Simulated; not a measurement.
## S on W(100): change of the work function

Aim: the work function of W(100) at several coverages of S (hollow site), and the dipole that each adsorbate carries.

Program: an electronic-structure code. Level of theory: plane-wave DFT, PBE, built-in PAW. Results are calculated unless marked as measured.

## (1) The structure

The cell holds 5 atoms: 5 W. Cell: a = 3.160 Å, b = 3.160 Å, c = 24.320 Å, α = 90.0°, β = 90.0°, γ = 90.0°. Vacuum lies along c.

## (2) The clean slab

The bare slab comes first, as the zero from which every change is counted. The two lowest layers are held at bulk places and the upper ones relax. The dipole correction removes the false field that a one-sided slab makes across the periodic vacuum, so each face gets a flat vacuum level of its own.

File input.yaml:

```yaml
crystal:
  lattice:
    - [3.16, 0.0, 0.0]
    - [0.0, 3.16, 0.0]
    - [0.0, 0.0, 24.32]
  atoms:
    - { symbol: W, position: [0.0, 0.0, 0.3700657895] }
    - { symbol: W, position: [0.5, 0.5, 0.4350328947] }
    - { symbol: W, position: [0.0, 0.0, 0.5] }
    - { symbol: W, position: [0.5, 0.5, 0.5649671053] }
    - { symbol: W, position: [0.0, 0.0, 0.6299342105] }
kpoints:
  mp_grid: { grid: [12, 12, 1] }
hamiltonian:
  xc: pbe
scf:
  occupations: { method: fermi_dirac, width: 0.1 }
  convergence: { dr2_threshold: 1.0e-08 }
efield:
  axis: 3
  dipole_correction: true
  ramp_position: 0.97
  ramp_width: 0.06
relax:
  f_tol: 0.02
  max_steps: 60
  constraints: [{ sites: [0, 1] }]
output:
  write_potential: true
  write_density: true
  volumetric_format: npy
```

Command:

```console
dft run input.yaml --threads 4 --pin off --max-ram 16384MiB --backend cpu --events-out ev --progress --plain --runs-dir out
```

Numbers of over 12 decimals in the logs are rounded to 6 here.

What it wrote:

```text
Engine: dft, aarch64-unknown-linux-gnu
Pseudopotentials: kind: paw
Pseudopotential: W, paw, valence charge 14, recommended cutoff 420 eV (normal), W.paw
Functional definition: PBE
  parameter kappa = 0.804
  parameter beta = 0.066725
  exchange = pbe_x(kappa = kappa, mu = beta*pi^2/3)
  correlation = pbe_c(beta = beta)
Crystal: 5 atoms, lattice volume = 242.850 Å³
Basis set: ecut = 420 eV, 4785 PW (Γ), exchange–correlation on 48×48×360 points (8 copies of the dense FFT grid, shifted against one another)
Bands: 42, of which v1, the nominal top of the filled ones, is band 35 counted from 1 (34 counted from 0)
Symmetry: 8 space group operations
k-points: 28 of 144
Non-local potential: W, projectors of the file, l = 0: 3, l = 1: 2, l = 2: 2, l = 3: 1
PAW form: soft (Blöchl's): semilocal exchange-correlation on the pseudo side does not see the compensation charge
PAW one-centre angular grid: W, 590 points (default); XC on 64 Gauss nodes
Initial density: superposition of atomic densities (neutral atoms: chi_scale 0, normalization atom), corrected by the library's trained network
Initial wavefunctions: pseudopotential atomic-orbital guess
Functional: x = pbe(κ = 0.804, μ = 0.219515), c = pbe(β = 0.066725)
SCF iter   1: F=—  HF=-51918.951096 eV  |F-HF|=—  |Δ(HF+E_count)|=         —  Δρ=5.95e-3  dr2=2.55e-1  ethr=1.77e-3  p=0.000 e·Å  D=6.81e-15 V/Å  ΔV_dip=-0.00 eV  dr2_dipole=1.36e-7  V_vac-E_F(+/−)=4.35/4.35 eV  ⟨swp⟩=8.6  Hψ=5700  notcnv=0
efield: sawtooth ramp at fractional position 0.9700 (set: `efield.ramp_position`, or a place that a band, a saddle search or an elastic batch's reference lends), width 0.0600; the density the first Hamiltonian is built on has a dipole p = 0.000 e·Å; the dipole correction subtracts the counter field D = 6.81e-15 V/Å, which shifts the + side's vacuum level by -0.00 eV against the − side's; the planar-averaged density in the ramp window peaks in size at 1.3e-5 e/Å³
preconditioner: auto → LDOS  [metal: Δε(μ)=0.012 eV  Ē_g=4.218 eV  σ=0.100 eV  W_gap=0.03  n_scr=44 (ndim 8)  ℏωp=13.1 eV  f_vac=0.578  D(μ)=6.08/eV (n_scr^D=36)  β→1.0]
SCF iter   2: F=—  HF=-51918.934199 eV  |F-HF|=—  |Δ(HF+E_count)|=   1.69e-2  Δρ=4.40e-3  dr2=1.09e-1  ethr=3.64e-4  p=0.000 e·Å  D=4.17e-6 V/Å  ΔV_dip=-0.00 eV  dr2_dipole=3.08e-7  V_vac-E_F(+/−)=4.26/4.26 eV  ⟨swp⟩=2.3  Hψ=2028  notcnv=0
SCF iter   3: F=—  HF=-51918.923002 eV  |F-HF|=—  |Δ(HF+E_count)|=   1.12e-2  Δρ=1.09e-3  dr2=7.42e-3  ethr=1.56e-4  p=0.000 e·Å  D=2.29e-6 V/Å  ΔV_dip=-0.00 eV  dr2_dipole=1.82e-8  V_vac-E_F(+/−)=4.26/4.26 eV  ⟨swp⟩=2.0  Hψ=1782  notcnv=0
SCF iter   4: F=—  HF=-51918.923165 eV  |F-HF|=—  |Δ(HF+E_count)|=   1.63e-4  Δρ=3.17e-4  dr2=3.30e-4  ethr=1.06e-5  p=0.000 e·Å  D=1.72e-6 V/Å  ΔV_dip=-0.00 eV  dr2_dipole=1.10e-9  V_vac-E_F(+/−)=4.24/4.24 eV  ⟨swp⟩=2.3  Hψ=1596  notcnv=0
SCF iter   5: F=—  HF=-51918.923261 eV  |F-HF|=—  |Δ(HF+E_count)|=   9.64e-5  Δρ=1.24e-4  dr2=3.15e-5  ethr=4.72e-7  p=0.000 e·Å  D=1.00e-6 V/Å  ΔV_dip=-0.00 eV  dr2_dipole=1.38e-10  V_vac-E_F(+/−)=4.23/4.23 eV  ⟨swp⟩=3.1  Hψ=2006  notcnv=0
SCF iter   6: F=—  HF=-51918.923293 eV  |F-HF|=—  |Δ(HF+E_count)|=   3.16e-5  Δρ=4.17e-5  dr2=4.78e-6  ethr=4.50e-8  p=0.000 e·Å  D=1.96e-7 V/Å  ΔV_dip=-0.00 eV  dr2_dipole=5.97e-16  V_vac-E_F(+/−)=4.23/4.23 eV  ⟨swp⟩=2.6  Hψ=2033  notcnv=0
SCF iter   7: F=—  HF=-51918.923579 eV  |F-HF|=—  |Δ(HF+E_count)|=   2.87e-4  Δρ=1.09e-5  dr2=2.41e-7  ethr=6.83e-9  p=0.000 e·Å  D=5.72e-8 V/Å  ΔV_dip=-0.00 eV  dr2_dipole=9.73e-12  V_vac-E_F(+/−)=4.23/4.23 eV  ⟨swp⟩=3.0  Hψ=2273  notcnv=0
SCF iter   8: F=—  HF=-51918.923580 eV  |F-HF|=—  |Δ(HF+E_count)|=   8.23e-7  Δρ=2.94e-6  dr2=3.54e-8  ethr=3.44e-10  p=-0.000 e·Å  D=-2.19e-9 V/Å  ΔV_dip=0.00 eV  dr2_dipole=1.09e-13  V_vac-E_F(+/−)=4.23/4.23 eV  ⟨swp⟩=3.1  Hψ=2343  notcnv=0
SCF iter   9: F=-51918.923580 eV  HF=-51918.923580 eV  |F-HF|=8.37e-9  |Δ(HF+E_count)|=   5.98e-8  Δρ=8.67e-7  dr2=5.35e-9  ethr=1.43e-11  p=-0.000 e·Å  D=-1.94e-8 V/Å  ΔV_dip=0.00 eV  dr2_dipole=1.47e-12  V_vac-E_F(+/−)=4.23/4.23 eV  ⟨swp⟩=11.4  Hψ=8999  notcnv=0
SCF 1 converged in 9 iterations: F = -51918.923580 eV  dr2 = 5.35e-9
  greatest PAW one-centre occupation: 1.000 electrons in one spin orbital (limit 2), on the W atom at site 0 (counted from 0), in its partial waves of l = 0
relax step   1: F+E_penalty+E_count = -51918.92358024 eV  Δ(F+E_penalty+E_count) = +0.000e0 eV  max|allowed force component| = 1.592e0 eV/Å  Δτ_max = 0.0000 Å  (9 SCF iters, accepted)
Initial density: handed on by an earlier stage of this run
Initial wavefunctions: those handed on with the density
SCF iter   1: F=—  HF=-51918.860680 eV  |F-HF|=—  |Δ(HF+E_count)|=         —  Δρ=1.54e-2  dr2=6.16e0  ethr=3.10e-3  p=-0.000 e·Å  D=-1.58e-7 V/Å  ΔV_dip=0.00 eV  dr2_dipole=1.87e0  V_vac-E_F(+/−)=4.30/4.30 eV  ⟨swp⟩=6.5  Hψ=3751  notcnv=0
efield: sawtooth ramp at fractional position 0.9700 (set: `efield.ramp_position`, or a place that a band, a saddle search or an elastic batch's reference lends), width 0.0600; the density the first Hamiltonian is built on has a dipole p = -0.000 e·Å; the dipole correction subtracts the counter field D = -1.58e-7 V/Å, which shifts the + side's vacuum level by +0.00 eV against the − side's; the planar-averaged density in the ramp window peaks in size at 1.5e-6 e/Å³
preconditioner: auto → LDOS  [metal: Δε(μ)=0.006 eV  Ē_g=4.379 eV  σ=0.100 eV  W_gap=0.01  n_scr=44 (ndim 8)  ℏωp=13.1 eV  f_vac=0.587  D(μ)=5.24/eV (n_scr^D=14)  β→1.0]
SCF iter   2: F=—  HF=-51918.713984 eV  |F-HF|=—  |Δ(HF+E_count)|=   1.47e-1  Δρ=5.16e-3  dr2=4.47e-1  ethr=3.10e-3  p=0.010 e·Å  D=7.11e-3 V/Å  ΔV_dip=-0.17 eV  dr2_dipole=4.53e-2  V_vac-E_F(+/−)=4.02/4.20 eV  ⟨swp⟩=2.5  Hψ=1825  notcnv=0
SCF iter   3: F=—  HF=-51918.691290 eV  |F-HF|=—  |Δ(HF+E_count)|=   2.27e-2  Δρ=2.17e-3  dr2=7.74e-2  ethr=6.38e-4  p=0.001 e·Å  D=9.34e-4 V/Å  ΔV_dip=-0.02 eV  dr2_dipole=4.37e-3  V_vac-E_F(+/−)=4.21/4.23 eV  ⟨swp⟩=2.5  Hψ=1825  notcnv=0
SCF iter   4: F=—  HF=-51918.684666 eV  |F-HF|=—  |Δ(HF+E_count)|=   6.62e-3  Δρ=4.62e-4  dr2=2.96e-3  ethr=1.11e-4  p=0.004 e·Å  D=2.87e-3 V/Å  ΔV_dip=-0.07 eV  dr2_dipole=7.96e-4  V_vac-E_F(+/−)=4.16/4.23 eV  ⟨swp⟩=2.2  Hψ=1741  notcnv=0
SCF iter   5: F=—  HF=-51918.684365 eV  |F-HF|=—  |Δ(HF+E_count)|=   3.01e-4  Δρ=1.49e-4  dr2=1.60e-4  ethr=4.23e-6  p=0.004 e·Å  D=3.15e-3 V/Å  ΔV_dip=-0.08 eV  dr2_dipole=3.00e-6  V_vac-E_F(+/−)=4.15/4.23 eV  ⟨swp⟩=2.4  Hψ=1933  notcnv=0
[...]
SCF iter   6: F=—  HF=-51919.034438 eV  |F-HF|=—  |Δ(HF+E_count)|=   2.45e-6  Δρ=3.86e-5  dr2=9.60e-6  ethr=8.13e-8  p=0.007 e·Å  D=5.01e-3 V/Å  ΔV_dip=-0.12 eV  dr2_dipole=2.38e-6  V_vac-E_F(+/−)=4.13/4.25 eV  ⟨swp⟩=2.0  Hψ=1754  notcnv=0
SCF iter   7: F=—  HF=-51919.034732 eV  |F-HF|=—  |Δ(HF+E_count)|=   2.94e-4  Δρ=1.68e-5  dr2=1.14e-6  ethr=1.37e-8  p=0.006 e·Å  D=4.83e-3 V/Å  ΔV_dip=-0.12 eV  dr2_dipole=2.79e-7  V_vac-E_F(+/−)=4.13/4.25 eV  ⟨swp⟩=2.3  Hψ=1674  notcnv=0
SCF iter   8: F=—  HF=-51919.034732 eV  |F-HF|=—  |Δ(HF+E_count)|=   3.20e-7  Δρ=6.21e-6  dr2=1.03e-7  ethr=1.62e-9  p=0.006 e·Å  D=4.79e-3 V/Å  ΔV_dip=-0.12 eV  dr2_dipole=1.66e-10  V_vac-E_F(+/−)=4.13/4.25 eV  ⟨swp⟩=2.5  Hψ=1992  notcnv=0
SCF iter   9: F=—  HF=-51919.034733 eV  |F-HF|=—  |Δ(HF+E_count)|=   1.32e-7  Δρ=2.55e-6  dr2=3.68e-8  ethr=1.43e-11  p=0.006 e·Å  D=4.77e-3 V/Å  ΔV_dip=-0.12 eV  dr2_dipole=6.24e-10  V_vac-E_F(+/−)=4.13/4.25 eV  ⟨swp⟩=12.2  Hψ=9836  notcnv=0
SCF iter  10: F=-51919.034733 eV  HF=-51919.034733 eV  |F-HF|=8.15e-9  |Δ(HF+E_count)|=   8.21e-9  Δρ=7.82e-7  dr2=2.91e-9  ethr=1.43e-11  p=0.006 e·Å  D=4.77e-3 V/Å  ΔV_dip=-0.12 eV  dr2_dipole=2.47e-11  V_vac-E_F(+/−)=4.13/4.25 eV  ⟨swp⟩=9.2  Hψ=8766  notcnv=0
SCF 3 converged in 10 iterations: F = -51919.034733 eV  dr2 = 2.91e-9
relax step   3: F+E_penalty+E_count = -51919.03473260 eV  Δ(F+E_penalty+E_count) = -1.112e-1 eV  max|allowed force component| = 2.016e-1 eV/Å  Δτ_max = 0.0990 Å  (10 SCF iters, accepted)
SCF iter   1: F=—  HF=-51919.036582 eV  |F-HF|=—  |Δ(HF+E_count)|=         —  Δρ=7.31e-4  dr2=7.74e-3  ethr=3.62e-4  p=0.006 e·Å  D=4.77e-3 V/Å  ΔV_dip=-0.12 eV  dr2_dipole=1.41e-3  V_vac-E_F(+/−)=4.13/4.25 eV  ⟨swp⟩=1.9  Hψ=1723  notcnv=0
efield: sawtooth ramp at fractional position 0.9700 (set: `efield.ramp_position`, or a place that a band, a saddle search or an elastic batch's reference lends), width 0.0600; the density the first Hamiltonian is built on has a dipole p = 0.006 e·Å; the dipole correction subtracts the counter field D = 4.77e-3 V/Å, which shifts the + side's vacuum level by -0.12 eV against the − side's; the planar-averaged density in the ramp window peaks in size at 2.1e-6 e/Å³
preconditioner: auto → LDOS  [metal: Δε(μ)=0.017 eV  Ē_g=4.256 eV  σ=0.100 eV  W_gap=0.04  n_scr=44 (ndim 8)  ℏωp=13.1 eV  f_vac=0.581  D(μ)=6.09/eV (n_scr^D=36)  β→1.0]
SCF iter   2: F=—  HF=-51919.036463 eV  |F-HF|=—  |Δ(HF+E_count)|=   1.19e-4  Δρ=4.41e-4  dr2=2.28e-3  ethr=1.11e-5  p=0.006 e·Å  D=4.44e-3 V/Å  ΔV_dip=-0.11 eV  dr2_dipole=2.62e-5  V_vac-E_F(+/−)=4.14/4.25 eV  ⟨swp⟩=2.0  Hψ=1771  notcnv=0
SCF iter   3: F=—  HF=-51919.036284 eV  |F-HF|=—  |Δ(HF+E_count)|=   1.79e-4  Δρ=1.27e-4  dr2=1.73e-4  ethr=3.26e-6  p=0.006 e·Å  D=4.65e-3 V/Å  ΔV_dip=-0.11 eV  dr2_dipole=2.42e-8  V_vac-E_F(+/−)=4.14/4.25 eV  ⟨swp⟩=2.1  Hψ=1634  notcnv=0
SCF iter   4: F=—  HF=-51919.036259 eV  |F-HF|=—  |Δ(HF+E_count)|=   2.49e-5  Δρ=2.81e-5  dr2=2.75e-6  ethr=2.47e-7  p=0.006 e·Å  D=4.59e-3 V/Å  ΔV_dip=-0.11 eV  dr2_dipole=2.07e-8  V_vac-E_F(+/−)=4.14/4.25 eV  ⟨swp⟩=3.1  Hψ=1945  notcnv=0
SCF iter   5: F=—  HF=-51919.036537 eV  |F-HF|=—  |Δ(HF+E_count)|=   2.78e-4  Δρ=1.20e-5  dr2=5.50e-7  ethr=3.93e-9  p=0.006 e·Å  D=4.56e-3 V/Å  ΔV_dip=-0.11 eV  dr2_dipole=7.15e-9  V_vac-E_F(+/−)=4.14/4.25 eV  ⟨swp⟩=2.9  Hψ=2276  notcnv=0
SCF iter   6: F=—  HF=-51919.036538 eV  |F-HF|=—  |Δ(HF+E_count)|=   4.48e-7  Δρ=5.04e-6  dr2=1.34e-7  ethr=7.85e-10  p=0.006 e·Å  D=4.56e-3 V/Å  ΔV_dip=-0.11 eV  dr2_dipole=2.24e-9  V_vac-E_F(+/−)=4.14/4.25 eV  ⟨swp⟩=2.3  Hψ=1805  notcnv=0
SCF iter   7: F=—  HF=-51919.036538 eV  |F-HF|=—  |Δ(HF+E_count)|=   1.56e-7  Δρ=1.69e-6  dr2=1.86e-8  ethr=1.91e-10  p=0.006 e·Å  D=4.56e-3 V/Å  ΔV_dip=-0.11 eV  dr2_dipole=2.72e-10  V_vac-E_F(+/−)=4.14/4.25 eV  ⟨swp⟩=2.4  Hψ=1669  notcnv=0
SCF iter   8: F=-51919.036538 eV  HF=-51919.036538 eV  |F-HF|=9.17e-10  |Δ(HF+E_count)|=   2.06e-8  Δρ=2.85e-7  dr2=4.76e-10  ethr=1.43e-11  p=0.006 e·Å  D=4.56e-3 V/Å  ΔV_dip=-0.11 eV  dr2_dipole=4.89e-11  V_vac-E_F(+/−)=4.14/4.25 eV  ⟨swp⟩=11.2  Hψ=8810  notcnv=0
SCF 4 converged in 8 iterations: F = -51919.036538 eV  dr2 = 4.76e-10
relax step   4: F+E_penalty+E_count = -51919.03653794 eV  Δ(F+E_penalty+E_count) = -1.805e-3 eV  max|allowed force component| = 1.013e-2 eV/Å  Δτ_max = 0.0132 Å  (8 SCF iters, accepted)
NSCF: frozen V_eff on 28 k-points
the band table was solved once a step of the walk had ended and its energy, with any forces and stress, was formed, with the checks that follow a solve (5706 applications of the Hamiltonian). They found nothing against the state; the energy, forces and stress were not computed again (output.eigenvalues in the input reference)
WARN: The output density's exchange-correlation potential varies sharply where the density is thin. Do not read a vacuum level from v_tot or v_xc, or from such a field of the output density. On a cell that repeats whose density bears no net charge and no dipole along the vacuum's axis use v_es (v_loc + v_h of the components); under efield.dipole_correction with no amplitude use v_es + v_field, which holds any externa [...]
SCF converged after 8 iterations
Free energy (F): -51919.036538 eV
Harris-Foulkes:  -51919.036538 eV  (|F-HF|=9.17e-10)
Internal energy: -51918.841452 eV  (E = F + TS)
E sigma→0 (E₀):  -51918.938995 eV
Entropy (-TS):   -0.195086 eV (-39.017 meV/atom)
Fermi energy:    4.625999 eV
Dipole field:    D = 0.004553 V/Å  (p = 0.006111 e·Å, saw-weighted, corrected)
Work function:   Φ+ = 4.1402 eV   Φ− = 4.2509 eV
Levels:          The Fermi level and band energies are counted from a zero that moves with the ramp; work functions are not
--- Per-component energies (eV) ---
  E_band       = -1645.874117
  E_kinetic    = 2239.392053
  E_local      = -86026.431704  (includes V_loc(G=0)·N_el)
  E_nonlocal   = 8.030762
  E_hartree    = 41971.393780
  E_xc         = -1327.462600
  E_vxc        = -1184.410986  (∫ρ·V_xc dr)
  E_paw        = -42812.968297  (= ΣΔE_a)
  E_vpaw       = -625.239658  (= ΣTr[D̂ρ^β])
  E_aug_tail   = -0.000292  (compensation charges beyond the density's cutoff)
  E_efield     = 0.000014  (sawtooth field / dipole correction)
  E_vefield    = 0.001484  (∫n·V_field dr)
  E_ewald      = 34029.204834
  E_smearing   = -0.195086  (= −TS)
  E_closure    = -0.000000  (closes the sum)
  Σ components = -51919.036538   (vs F -51919.036538, Δ=0.00e0)
--- Forces (eV/Å), atoms counted from 1 ---
  atom   1  W      0.00000000    -0.00000000     1.17619827
  atom   2  W     -0.00000000     0.00000000    -1.16365842
  atom   3  W      0.00000000     0.00000000     0.00643896
  atom   4  W     -0.00000000     0.00000000    -0.00883341
  atom   5  W     -0.00000000     0.00000000    -0.01013391
  max |Σ_I F_I| component: 1.15e-5 eV/Å
--- Band table (eV; the first three rows and the last of 28) ---
  k-point 0: bands = [... 31 lower, 3.9668, 3.9668, 4.2629, 4.3964, 4.5526, 4.7209, 4.7256, 4.7256, ... 3 higher]
  k-point 1: bands = [... 31 lower, 3.9951, 4.0760, 4.0848, 4.3099, 4.4402, 4.6657, 5.2346, 5.2855, ... 3 higher]
  k-point 2: bands = [... 31 lower, 3.8308, 3.8974, 3.9275, 4.0569, 4.7980, 5.0730, 5.4757, 5.6383, ... 3 higher]
  k-point 27: bands = [... 31 lower, 3.6812, 3.6812, 6.3929, 6.3929, 6.4506, 6.5904, 7.0051, 7.0051, ... 3 higher]
--- Relaxed structure (4 steps of the walk, 3 accepted, 0 SCFs on fresh bases) ---
  F+E_penalty+E_count = -51919.03653794 eV   max|allowed force component| = 1.013e-2 eV/Å
  atoms:
    - { symbol: W, position: [0.0, 0.0, 0.3700657895] }
    - { symbol: W, position: [0.500000, 0.500000, 0.435033] }
    - { symbol: W, position: [0, 0, 0.499966] }
    - { symbol: W, position: [0.500000, 0.500000, 0.567590] }
    - { symbol: W, position: [-5.274927382685451e-18, 0, 0.626407] }
```

Run time: 32 s. Hardware: 4 threads of Arm Neoverse V1, shared host; peak memory 0.63 GiB.

The steps of the relaxation:

```
step  energy less that of the first step (eV)  largest force component (eV/Å)
   1                                   0.0000                          1.5923
   2                                   0.2389                          2.9711
   3                                  -0.1112                          0.2016
   4                                  -0.1130                          0.0101
```

Relaxation step 2 was tried and not accepted.

Forces are held to the 8 operations that the run works with; a distortion that breaks them can't arise in this run.

The atoms that moved most (Å):

```
atom     dx     dy      dz  length
  W5  0.000  0.000  -0.086   0.086
  W4  0.000  0.000   0.064   0.064
```

Numbers from this step:

```
energy at zero smearing        : -51918.9390 eV
work function, upper face      : 4.140 eV
work function, lower face      : 4.251 eV
dipole along the normal        : 0.006111 e·Å
step between the vacuum levels : -0.1107 eV
```

Running mean over 1.58 Å of the planar mean; the ramp of the sawtooth is left out. The electron's electrostatic potential energy less the Fermi level by z:

z (Å), electron's electrostatic potential energy less the Fermi level (eV) and a bar from the least value:
```
        3        4.3 ##############################
        4        4.3 ##############################
        5        4.2 ##############################
        6        4.2 ##############################
        7        3.4 #############################
        8       -2.6 ##################
        9      -11.3 ####
       10      -12.4 ##
       11      -12.6 #
       12      -12.6 #
       13      -12.0 ##
       14      -13.4 
       15      -13.0 #
       16       -5.2 ##############
       17        2.8 ###########################
       18        4.0 ##############################
       19        4.1 ##############################
       20        4.1 ##############################
       21        4.1 ##############################
```

The relaxation took 4 steps and lowered the energy by 0.11 eV; the largest force on the free atoms ends at 0.010 eV/Å.

The work function of the upper face is 4.14 eV.

(Continued in part 2 of 4.)

[Logs are printed without paths, hosts, clocks, repeated set-up lines and the standing remarks that a program may print on its own settings, such as how far it seeks lower states.]

[Hosts, paths, dates, database ids (printed as entryN), source tags and the programs' standing remarks are cut or masked in the printed files.]

[Maps of the electrostatic potential energy from the program leave out the sawtooth potential of an applied field or a dipole correction, so their vacuum need not be flat; planar profiles and work functions include it.]
